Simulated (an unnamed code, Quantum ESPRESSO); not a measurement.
# Evanescent states of RbCl, rock salt type, lattice constant set to 6.776 Å, part 2 of 4

Wanted: the complex band structure of RbCl, rock salt type, lattice constant set to 6.776 Å, as for a tunnel barrier.

Quantum ESPRESSO 7.5; plane-wave DFT, LDA, GBRV ultrasoft pseudopotentials; cross-check by the unnamed code with PAW datasets.

So far. Step 2 (Ground state): The run needed 9 iterations to bring the estimated error under 1e-09 Ry.

The structure was built from a prototype and need not be the compound's stable phase.

### Step 3. Complex band structure

Level of this step: complex band structure by pwcond; plane-wave DFT, LDA, GBRV ultrasoft pseudopotentials (Quantum ESPRESSO).

ikind = 0 solves one period of the crystal for all kz, real and complex, at each energy and k across. ewind and epsproj trim the two-dimensional plane-wave basis; nz1 sets the subslabs.

The input, cbs.in:

```
&inputcond
  outdir = './out'
  prefixl = 'scf'
  band_file = 'cbs'
  ikind = 0
  ewind = 4.0
  epsproj = 1e-05
  nz1 = 7
  energy0 = 7.44
  denergy = -0.24
/
4
  0.00000000 0.00000000 1.00000000
  0.50000000 0.00000000 1.00000000
  0.50000000 0.50000000 1.00000000
  0.25000000 0.00000000 1.00000000
40
```

The run is started by

```
OMP_NUM_THREADS=1 mpirun -n 2 pwcond.x -in cbs.in > cbs.out
```

What it wrote:

```text
[banner, memory and clock lines left out]
Program PWCOND v.7.5 starts

          URL

     ./out/scf.save/

     IMPORTANT: XC functional enforced from input :
     Exchange-correlation= PZ
                           (   1   1   0   0   0   0   0)
     Any further DFT definition will be discarded
     Please, verify this is what you really want

     negative rho (up, down):  1.564E-01 0.000E+00
     Reading collected, re-writing distributed wavefunctions

===== INPUT FILE containing the left lead =====

     GEOMETRY:

     lattice parameter (alat)  =       9.0543  a.u.
     the volume                =    1049.7522 (a.u.)^3
     the cross section         =      81.9812 (a.u.)^2
     l of the unit cell        =       1.4142 (alat)
     number of atoms/cell      =            4
     number of atomic types    =            2

     crystal axes: (cart. coord. in units of alat)
               a(1) = (  1.0000  0.0000  0.0000 )
               a(2) = (  0.0000  1.0000  0.0000 )
               a(3) = (  0.0000  0.0000  1.4142 )

   Cartesian axes

     site n.     atom                  positions (alat units)
          1        Rb     tau(  1)=(  0.0000  0.0000  1.4142  )
          2        Cl     tau(  2)=(  0.5000  0.5000  1.4142  )
          3        Rb     tau(  3)=(  0.5000  0.5000  0.7071  )
          4        Cl     tau(  4)=(  0.0000  0.0000  0.7071  )

     nr1s                      =           40
     nr2s                      =           40
     nr3s                      =           54
     nr1sx                     =           40
     nr2sx                     =           40
     nr3sx                     =           54
     nr1                       =           45
     nr2                       =           45
     nr3                       =           60
     nr1x                      =           45
     nr2x                      =           45
     nr3x                      =           60

 _______________________________
  Radii of nonlocal spheres:

     type       ibeta     ang. mom.          radius (alat units)
       Rb         1         0                    0.2448
       Rb         2         0                    0.2448
       Rb         3         1                    0.2448
       Rb         4         1                    0.2448
       Rb         5         2                    0.2448
       Rb         6         2                    0.2448
       Cl         1         0                    0.1442
       Cl         2         0                    0.1442
       Cl         3         1                    0.1442
       Cl         4         1                    0.1442
       Cl         5         2                    0.1442
       Cl         6         2                    0.1442
----- General information -----

----- Complex band structure calculation -----

     nrx                       =           40
     nry                       =           40
     nz1                       =            7

     energy0               =         7.4E+00
     denergy               =        -2.4E-01
     nenergy               =         40
     ecut2d                =         4.0E+01
     ewind                 =         4.0E+00
     epsproj               =         1.0E-05

     number of k_|| points=    4
                       cryst. coord.
        k(    1) = (   0.0000000   0.0000000), wk =   0.2500000
        k(    2) = (   0.5000000   0.0000000), wk =   0.2500000
        k(    3) = (   0.5000000   0.5000000), wk =   0.2500000
        k(    4) = (   0.2500000   0.0000000), wk =   0.2500000
----- Information about left lead -----

     nocros                   =           36
     noins                    =           36
     norb                     =          108
     norbf                    =          108
     nrz                      =           54

      iorb      type   ibeta   ang. mom.   m       position (alat)
        1        1       1        0        1   taunew(   1)=(  0.0000  0.0000  0.0000)
        2        1       2        0        1   taunew(   2)=(  0.0000  0.0000  0.0000)
        3        1       3        1        1   taunew(   3)=(  0.0000  0.0000  0.0000)
        4        1       3        1        2   taunew(   4)=(  0.0000  0.0000  0.0000)
        5        1       3        1        3   taunew(   5)=(  0.0000  0.0000  0.0000)
        6        1       4        1        1   taunew(   6)=(  0.0000  0.0000  0.0000)
        7        1       4        1        2   taunew(   7)=(  0.0000  0.0000  0.0000)
        8        1       4        1        3   taunew(   8)=(  0.0000  0.0000  0.0000)
        9        1       5        2        1   taunew(   9)=(  0.0000  0.0000  0.0000)
       10        1       5        2        2   taunew(  10)=(  0.0000  0.0000  0.0000)
       11        1       5        2        3   taunew(  11)=(  0.0000  0.0000  0.0000)
       12        1       5        2        4   taunew(  12)=(  0.0000  0.0000  0.0000)
       13        1       5        2        5   taunew(  13)=(  0.0000  0.0000  0.0000)
       14        1       6        2        1   taunew(  14)=(  0.0000  0.0000  0.0000)
       15        1       6        2        2   taunew(  15)=(  0.0000  0.0000  0.0000)
       16        1       6        2        3   taunew(  16)=(  0.0000  0.0000  0.0000)
       17        1       6        2        4   taunew(  17)=(  0.0000  0.0000  0.0000)
       18        1       6        2        5   taunew(  18)=(  0.0000  0.0000  0.0000)
       19        2       1        0        1   taunew(  19)=(  0.5000  0.5000  0.0000)
       20        2       2        0        1   taunew(  20)=(  0.5000  0.5000  0.0000)
       21        2       3        1        1   taunew(  21)=(  0.5000  0.5000  0.0000)
       22        2       3        1        2   taunew(  22)=(  0.5000  0.5000  0.0000)
       23        2       3        1        3   taunew(  23)=(  0.5000  0.5000  0.0000)
       24        2       4        1        1   taunew(  24)=(  0.5000  0.5000  0.0000)
       25        2       4        1        2   taunew(  25)=(  0.5000  0.5000  0.0000)
       26        2       4        1        3   taunew(  26)=(  0.5000  0.5000  0.0000)
       27        2       5        2        1   taunew(  27)=(  0.5000  0.5000  0.0000)
       28        2       5        2        2   taunew(  28)=(  0.5000  0.5000  0.0000)
       29        2       5        2        3   taunew(  29)=(  0.5000  0.5000  0.0000)
       30        2       5        2        4   taunew(  30)=(  0.5000  0.5000  0.0000)
       31        2       5        2        5   taunew(  31)=(  0.5000  0.5000  0.0000)
       32        2       6        2        1   taunew(  32)=(  0.5000  0.5000  0.0000)
       33        2       6        2        2   taunew(  33)=(  0.5000  0.5000  0.0000)
       34        2       6        2        3   taunew(  34)=(  0.5000  0.5000  0.0000)
       35        2       6        2        4   taunew(  35)=(  0.5000  0.5000  0.0000)
       36        2       6        2        5   taunew(  36)=(  0.5000  0.5000  0.0000)
       37        1       1        0        1   taunew(  37)=(  0.5000  0.5000  0.7071)
       38        1       2        0        1   taunew(  38)=(  0.5000  0.5000  0.7071)
       39        1       3        1        1   taunew(  39)=(  0.5000  0.5000  0.7071)
       40        1       3        1        2   taunew(  40)=(  0.5000  0.5000  0.7071)
       41        1       3        1        3   taunew(  41)=(  0.5000  0.5000  0.7071)
       42        1       4        1        1   taunew(  42)=(  0.5000  0.5000  0.7071)
       43        1       4        1        2   taunew(  43)=(  0.5000  0.5000  0.7071)
       44        1       4        1        3   taunew(  44)=(  0.5000  0.5000  0.7071)
       45        1       5        2        1   taunew(  45)=(  0.5000  0.5000  0.7071)
       46        1       5        2        2   taunew(  46)=(  0.5000  0.5000  0.7071)
       47        1       5        2        3   taunew(  47)=(  0.5000  0.5000  0.7071)
       48        1       5        2        4   taunew(  48)=(  0.5000  0.5000  0.7071)
       49        1       5        2        5   taunew(  49)=(  0.5000  0.5000  0.7071)
       50        1       6        2        1   taunew(  50)=(  0.5000  0.5000  0.7071)
       51        1       6        2        2   taunew(  51)=(  0.5000  0.5000  0.7071)
       52        1       6        2        3   taunew(  52)=(  0.5000  0.5000  0.7071)
       53        1       6        2        4   taunew(  53)=(  0.5000  0.5000  0.7071)
       54        1       6        2        5   taunew(  54)=(  0.5000  0.5000  0.7071)
       55        2       1        0        1   taunew(  55)=(  0.0000  0.0000  0.7071)
       56        2       2        0        1   taunew(  56)=(  0.0000  0.0000  0.7071)
       57        2       3        1        1   taunew(  57)=(  0.0000  0.0000  0.7071)
       58        2       3        1        2   taunew(  58)=(  0.0000  0.0000  0.7071)
       59        2       3        1        3   taunew(  59)=(  0.0000  0.0000  0.7071)
       60        2       4        1        1   taunew(  60)=(  0.0000  0.0000  0.7071)
       61        2       4        1        2   taunew(  61)=(  0.0000  0.0000  0.7071)
       62        2       4        1        3   taunew(  62)=(  0.0000  0.0000  0.7071)
       63        2       5        2        1   taunew(  63)=(  0.0000  0.0000  0.7071)
       64        2       5        2        2   taunew(  64)=(  0.0000  0.0000  0.7071)
       65        2       5        2        3   taunew(  65)=(  0.0000  0.0000  0.7071)
       66        2       5        2        4   taunew(  66)=(  0.0000  0.0000  0.7071)
       67        2       5        2        5   taunew(  67)=(  0.0000  0.0000  0.7071)
       68        2       6        2        1   taunew(  68)=(  0.0000  0.0000  0.7071)
       69        2       6        2        2   taunew(  69)=(  0.0000  0.0000  0.7071)
       70        2       6        2        3   taunew(  70)=(  0.0000  0.0000  0.7071)
       71        2       6        2        4   taunew(  71)=(  0.0000  0.0000  0.7071)
       72        2       6        2        5   taunew(  72)=(  0.0000  0.0000  0.7071)
       73        1       1        0        1   taunew(  73)=(  0.0000  0.0000  1.4142)
       74        1       2        0        1   taunew(  74)=(  0.0000  0.0000  1.4142)
       75        1       3        1        1   taunew(  75)=(  0.0000  0.0000  1.4142)
       76        1       3        1        2   taunew(  76)=(  0.0000  0.0000  1.4142)
       77        1       3        1        3   taunew(  77)=(  0.0000  0.0000  1.4142)
       78        1       4        1        1   taunew(  78)=(  0.0000  0.0000  1.4142)
       79        1       4        1        2   taunew(  79)=(  0.0000  0.0000  1.4142)
       80        1       4        1        3   taunew(  80)=(  0.0000  0.0000  1.4142)
       81        1       5        2        1   taunew(  81)=(  0.0000  0.0000  1.4142)
       82        1       5        2        2   taunew(  82)=(  0.0000  0.0000  1.4142)
       83        1       5        2        3   taunew(  83)=(  0.0000  0.0000  1.4142)
       84        1       5        2        4   taunew(  84)=(  0.0000  0.0000  1.4142)
       85        1       5        2        5   taunew(  85)=(  0.0000  0.0000  1.4142)
       86        1       6        2        1   taunew(  86)=(  0.0000  0.0000  1.4142)
       87        1       6        2        2   taunew(  87)=(  0.0000  0.0000  1.4142)
       88        1       6        2        3   taunew(  88)=(  0.0000  0.0000  1.4142)
       89        1       6        2        4   taunew(  89)=(  0.0000  0.0000  1.4142)
       90        1       6        2        5   taunew(  90)=(  0.0000  0.0000  1.4142)
       91        2       1        0        1   taunew(  91)=(  0.5000  0.5000  1.4142)
       92        2       2        0        1   taunew(  92)=(  0.5000  0.5000  1.4142)
       93        2       3        1        1   taunew(  93)=(  0.5000  0.5000  1.4142)
       94        2       3        1        2   taunew(  94)=(  0.5000  0.5000  1.4142)
       95        2       3        1        3   taunew(  95)=(  0.5000  0.5000  1.4142)
       96        2       4        1        1   taunew(  96)=(  0.5000  0.5000  1.4142)
       97        2       4        1        2   taunew(  97)=(  0.5000  0.5000  1.4142)
       98        2       4        1        3   taunew(  98)=(  0.5000  0.5000  1.4142)
       99        2       5        2        1   taunew(  99)=(  0.5000  0.5000  1.4142)
      100        2       5        2        2   taunew( 100)=(  0.5000  0.5000  1.4142)
      101        2       5        2        3   taunew( 101)=(  0.5000  0.5000  1.4142)
      102        2       5        2        4   taunew( 102)=(  0.5000  0.5000  1.4142)
      103        2       5        2        5   taunew( 103)=(  0.5000  0.5000  1.4142)
      104        2       6        2        1   taunew( 104)=(  0.5000  0.5000  1.4142)
      105        2       6        2        2   taunew( 105)=(  0.5000  0.5000  1.4142)
      106        2       6        2        3   taunew( 106)=(  0.5000  0.5000  1.4142)
      107        2       6        2        4   taunew( 107)=(  0.5000  0.5000  1.4142)
      108        2       6        2        5   taunew( 108)=(  0.5000  0.5000  1.4142)
 ngper, shell number =          261          38
 ngper, n2d =          261         116
---  E-Ef =    7.4400000  k =    0.0000000   0.0000000
---  ie =          1  ik =          1
 Nchannels of the left tip =            1
 Right moving states:
   k1(2pi/a)   k2(2pi/a)   E-Ef (eV)
  -0.1685270  -0.0000000   7.4400000
 Left moving states:
   k1(2pi/a)   k2(2pi/a)   E-Ef (eV)
   0.1685270  -0.0000000   7.4400000

---  E-Ef =    7.2000000  k =    0.0000000   0.0000000
---  ie =          2  ik =          1
 Nchannels of the left tip =            2
 Right moving states:
   k1(2pi/a)   k2(2pi/a)   E-Ef (eV)
  -0.0857404  -0.0000000   7.2000000
  -0.2642306  -0.0000000   7.2000000
 Left moving states:
   k1(2pi/a)   k2(2pi/a)   E-Ef (eV)
   0.0857405  -0.0000000   7.2000000
   0.2642306   0.0000000   7.2000000
[... further energies and points left out ...]
---  E-Ef =   -1.6800000  k =    0.2500000   0.0000000
---  ie =         39  ik =          4
 Nchannels of the left tip =            0
 Right moving states:
   k1(2pi/a)   k2(2pi/a)   E-Ef (eV)
 Left moving states:
   k1(2pi/a)   k2(2pi/a)   E-Ef (eV)

---  E-Ef =   -1.9200000  k =    0.2500000   0.0000000
---  ie =         40  ik =          4
 Nchannels of the left tip =            0
 Right moving states:
   k1(2pi/a)   k2(2pi/a)   E-Ef (eV)
 Left moving states:
   k1(2pi/a)   k2(2pi/a)   E-Ef (eV)

Note: The following floating-point exceptions are signalling: IEEE_UNDERFLOW_FLAG IEEE_DENORMAL
Note: The following floating-point exceptions are signalling: IEEE_UNDERFLOW_FLAG IEEE_DENORMAL
```

Read from the output:

```
peak of the smallest κ at the zone centre : 0.343 Å⁻¹
energy of the peak at the zone centre     : 1.92 eV
peak of the smallest κ at (1/2, 0)        : 0.465 Å⁻¹
peak of the smallest κ at (1/2, 1/2)      : 0.449 Å⁻¹
peak of the smallest κ at (1/4, 0)        : 0.393 Å⁻¹
```

K across = (0, 0) in the cell's reciprocal vectors; values within 0.0025 1/Å of each other count once, columns are sorted by size at each energy, a dash where no further value was kept. The Im kz of the slowest decaying states by energy, zero at the highest filled level of the SCF mesh:

| energy (eV) | decay 1 (Å⁻¹) | decay 2 (Å⁻¹) | decay 3 (Å⁻¹) |
| --- | --- | --- | --- |
| -1.92 | 0.483 | 1.03 | 1.48 |
| -1.44 | 0.421 | 0.967 | 1.43 |
| -0.96 | 0.325 | 0.883 | 1.39 |
| -0.48 | 0.746 | 1.34 | 1.34 |
| -0.24 | 0.196 | 0.604 | 1.32 |
| 0.00 | 0.026 | 0.051 | 0.307 |
| 0.24 | 0.193 | 0.364 | 0.504 |
| 0.72 | 0.286 | 0.429 | 0.65 |
| 1.20 | 0.325 | 0.466 | 0.697 |
| 1.68 | 0.341 | 0.489 | 0.714 |
| 2.16 | 0.342 | 0.503 | 0.716 |
| 2.64 | 0.329 | 0.51 | 0.707 |
| 2.88 | 0.317 | 0.512 | 0.7 |
| 3.36 | 0.279 | 0.512 | 0.681 |
| 3.84 | 0.21 | 0.508 | 0.656 |
| 4.32 | 0.501 | 0.625 | 0.687 |
| 4.80 | 0.491 | 0.578 | 0.588 |
| 5.28 | 0.438 | 0.477 | 0.545 |
| 5.76 | 0.215 | 0.46 | 0.494 |
| 6.00 | 0.45 | 0.465 | 0.543 |
| 6.48 | 0.397 | 0.428 | 0.486 |
| 6.96 | 0.308 | 0.402 | 0.428 |
| 7.44 | 0.079 | 0.171 | 0.364 |

K across = (0, 0) in the cell's reciprocal vectors. The Re kz of states that move upwards by energy, zero at the highest filled level of the SCF mesh:

| energy (eV) | channel 1 (Å⁻¹) | channel 2 (Å⁻¹) |
| --- | --- | --- |
| -1.92 | - | - |
| -1.44 | - | - |
| -0.96 | - | - |
| -0.48 | -0.448 | -0.296 |
| -0.24 | -0.238 | - |
| 0.00 | - | - |
| 0.24 | - | - |
| 0.72 | - | - |
| 1.20 | - | - |
| 1.68 | - | - |
| 2.16 | - | - |
| 2.64 | - | - |
| 2.88 | - | - |
| 3.36 | - | - |
| 3.84 | - | - |
| 4.32 | 0.0475 | - |
| 4.80 | 0.254 | - |
| 5.28 | 0.381 | - |
| 5.76 | -0.432 | - |
| 6.00 | -0.376 | 0.170 |
| 6.48 | -0.267 | 0.432 |
| 6.96 | -0.325 | -0.152 |
| 7.44 | -0.156 | - |

K across = (1/2, 0) in the cell's reciprocal vectors; values within 0.0025 1/Å of each other count once, columns are sorted by size at each energy, a dash where no further value was kept. The Im kz of the slowest decaying states by energy, zero at the highest filled level of the SCF mesh:

| energy (eV) | decay 1 (Å⁻¹) | decay 2 (Å⁻¹) | decay 3 (Å⁻¹) |
| --- | --- | --- | --- |
| -1.92 | 0.465 | 0.93 | 0.985 |
| -1.44 | 0.389 | 0.853 | 0.913 |
| -0.96 | 0.232 | 0.741 | 0.813 |
| -0.48 | 0.289 | 0.476 | 0.609 |
| -0.24 | 0.36 | 0.531 | 1.62 |
| 0.00 | 0.259 | 0.635 | 0.641 |
| 0.24 | 0.331 | 0.695 | 0.714 |
| 0.72 | 0.398 | 0.75 | 0.784 |
| 1.20 | 0.433 | 0.773 | 0.814 |
| 1.68 | 0.452 | 0.781 | 0.826 |
| 2.16 | 0.462 | 0.779 | 0.828 |
| 2.64 | 0.465 | 0.77 | 0.822 |
| 2.88 | 0.465 | 0.763 | 0.817 |
| 3.36 | 0.46 | 0.745 | 0.803 |
| 3.84 | 0.449 | 0.722 | 0.785 |
| 4.32 | 0.433 | 0.694 | 0.762 |
| 4.80 | 0.411 | 0.66 | 0.735 |
| 5.28 | 0.379 | 0.619 | 0.704 |
| 5.76 | 0.333 | 0.57 | 0.669 |
| 6.00 | 0.299 | 0.541 | 0.649 |
| 6.48 | 0.169 | 0.468 | 0.606 |
| 6.96 | 0.355 | 0.556 | 0.643 |
| 7.44 | 0.232 | 0.496 | 0.514 |

K across = (1/2, 1/2) in the cell's reciprocal vectors; values within 0.0025 1/Å of each other count once, columns are sorted by size at each energy, a dash where no further value was kept. Table of Im kz of the slowest decaying states by energy, zero at the highest filled level of the SCF mesh:

| energy (eV) | decay 1 (Å⁻¹) | decay 2 (Å⁻¹) | decay 3 (Å⁻¹) |
| --- | --- | --- | --- |
| -1.92 | 0.496 | 0.995 | 1.76 |
| -1.44 | 0.439 | 0.924 | 1.72 |
| -0.96 | 0.353 | 0.825 | 1.68 |
| -0.48 | 0.157 | 0.63 | 1.64 |
| -0.24 | 0.838 | 1.62 | - |
| 0.00 | 0.173 | 0.304 | 0.908 |
| 0.24 | 0.273 | 0.456 | 0.948 |
| 0.72 | 0.361 | 0.56 | 0.995 |
| 1.20 | 0.405 | 0.596 | 1.02 |
| 1.68 | 0.429 | 0.604 | 1.03 |
| 2.16 | 0.443 | 0.597 | 1.04 |
| 2.64 | 0.449 | 0.58 | 1.04 |
| 2.88 | 0.449 | 0.567 | 1.04 |
| 3.36 | 0.446 | 0.536 | 1.03 |
| 3.84 | 0.437 | 0.496 | 1.02 |
| 4.32 | 0.423 | 0.445 | 1.01 |
| 4.80 | 0.381 | 0.404 | 0.996 |
| 5.28 | 0.293 | 0.378 | 0.978 |
| 5.76 | 0.146 | 0.345 | 0.958 |
| 6.00 | 0.324 | 0.937 | 0.947 |
| 6.48 | 0.27 | 0.861 | 0.924 |
| 6.96 | 0.185 | 0.779 | 0.898 |
| 7.44 | 0.688 | 0.869 | 1.15 |

K across = (1/4, 0) in the cell's reciprocal vectors; values within 0.0025 1/Å of each other count once, columns are sorted by size at each energy, a dash where no further value was kept. Table of Im kz of the slowest decaying states by energy, zero at the highest filled level of the SCF mesh:

| energy (eV) | decay 1 (Å⁻¹) | decay 2 (Å⁻¹) | decay 3 (Å⁻¹) |
| --- | --- | --- | --- |
| -1.92 | 0.475 | 0.978 | 1.01 |
| -1.44 | 0.409 | 0.908 | 0.94 |
| -0.96 | 0.297 | 0.811 | 0.848 |
| -0.48 | 0.627 | 0.685 | 1.44 |
| -0.24 | 0.248 | 0.394 | 0.435 |
| 0.00 | 0.133 | 0.331 | 0.45 |
| 0.24 | 0.25 | 0.375 | 0.598 |
| 0.72 | 0.332 | 0.431 | 0.69 |
| 1.20 | 0.369 | 0.464 | 0.72 |
| 1.68 | 0.387 | 0.484 | 0.729 |
| 2.16 | 0.393 | 0.497 | 0.727 |
| 2.64 | 0.389 | 0.502 | 0.715 |
| 2.88 | 0.383 | 0.504 | 0.707 |
| 3.36 | 0.364 | 0.502 | 0.686 |
| 3.84 | 0.333 | 0.497 | 0.66 |
| 4.32 | 0.283 | 0.488 | 0.628 |
| 4.80 | 0.193 | 0.476 | 0.589 |
| 5.28 | 0.459 | 0.544 | 0.589 |
| 5.76 | 0.435 | 0.491 | 0.541 |
| 6.00 | 0.411 | 0.46 | 0.47 |
| 6.48 | 0.163 | 0.386 | 0.411 |
| 6.96 | 0.274 | 0.377 | 0.383 |
| 7.44 | 0.128 | 0.285 | 0.339 |

(Part 2 of 4 ends here.)

[Logs are printed without paths, hosts, clocks, repeated set-up lines and the standing remarks that a program may print on its own settings, such as how far it seeks lower states.]

[Hosts, paths, dates, database ids (printed as entryN), source tags and the programs' standing remarks are cut or masked in the printed files.]

[Maps of the electrostatic potential energy from the unnamed code leave out the sawtooth potential of an applied field or a dipole correction, so their vacuum need not be flat; planar profiles and work functions include it.]
